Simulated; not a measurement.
# Calculated records

## Fe chain started as a zigzag under tension and compression

The cell holds 2 atoms: 2 Fe. Cell: a = 9.000 Å, b = 7.500 Å, c = 3.286 Å, α = 90.0°, β = 90.0°, γ = 90.0°. Vacuum lies along a and b. The structure's axis is c.

```
method                           : DFT PBE, plane waves, PAW; relaxation at a fixed period (and 2 further levels or steps)
program                          : unnamed code
settings of one run              : stretch 1.3, cutoff 420 eV, 1×1×25 k-mesh, Fermi-Dirac occupations, smearing width 0.05 eV, collinear spin, starting moments 2.79 2.79 μB
cost                             : 19 runs, 12 min in all on 4 threads of Arm Neoverse V2, shared host (the runs of this entry)
notes                            : The run is spin-polarised, with a total moment of 6.51 μB a cell (absolute 6.83). Values taken over the cell’s volume include its vacuum. No search over magnetic orders was made; another may lie lower.
relaxed cell length              : 2.527 Å
conductance at period × 0.88     : 3.50 G₀
conductance at period × 1.0      : 2.51 G₀
conductance at period × 1.13     : 2.50 G₀
conductance at period × 1.3      : 2.06 G₀
absolute moment at period × 0.88 : 6.27 μB
absolute moment at period × 1.0  : 6.61 μB
absolute moment at period × 1.3  : 6.83 μB
```

The moment is 6.27 μB at the shortest period and 6.83 μB at the longest. The conductance goes from 3.50 G₀ at the shortest period to 2.06 G₀ at the longest, while the magnetic state changes too.

[Logs are printed without paths, hosts, clocks, repeated set-up lines and the standing remarks that a program may print on its own settings, such as how far it seeks lower states.]

[Hosts, paths, dates, database ids (printed as entryN), source tags and the programs' standing remarks are cut or masked in the printed files.]
